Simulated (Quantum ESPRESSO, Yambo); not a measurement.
Planning a run of Yambo 5.3.0 on P (buckled honeycomb monolayer). The input:

```
HF_and_locXC
gw0
dyson
ppa
em1d
rim_cut
rim_w
RandQpts= 3000000
RandGvec= 100 RL
CUTGeo= "slab z"
RandGvecW= 9 RL
EXXRLvcs= 36 Ry
VXCRLvcs= 144 Ry
Chimod= "HARTREE"
% BndsRnXp
 1 | 66 |
%
NGsBlkXp= 8 Ry
% LongDrXp
 1 | 1 | 0 |
%
% GbndRnge
 1 | 66 |
%
DysSolver= "n"
ExtendOut
PPAPntXp= 27.21138 eV
% QPkrange
 5 | 5 | 4 | 7 |
 3 | 3 | 4 | 7 |
 1 | 1 | 4 | 7 |
%
```

```sh
OMP_NUM_THREADS=2 mpirun -n 4 yambo -F gw1.in -J gw1 -C gw1 > gw1.log
```

The stored states that it reads are on a 6×6×1 mesh. The cell holds 2 atoms: 2 P. Cell: a = 3.283 Å, b = 3.283 Å, c = 14.000 Å, α = 90.0°, β = 90.0°, γ = 120.0°. Vacuum lies along c.

Q: How long will it take on 4 MPI ranks of Arm Neoverse V2, shared host, and how much memory?

It took 38 s; on shared hardware allow 19 s to 75 s. Peak host memory was 2.1 GiB.

The screening grows as filled bands × empty bands × pairs of k points, times the square of the screening basis for the matrix.

[Paths, hosts, dates, memory and timing lines, banners, echoed tables and standing remarks are left out of the program output.]

[Logs are printed without paths, hosts, clocks, repeated set-up lines and the standing remarks that a program may print on its own settings, such as how far it seeks lower states.]

[Runs of the session that timed out or met a known fault of the program may be left out.]

[Hosts, paths, dates, database ids (printed as entryN), source tags and the programs' standing remarks are cut or masked in the printed files.]

[This study's Quantum ESPRESSO runs used version 7.5.]
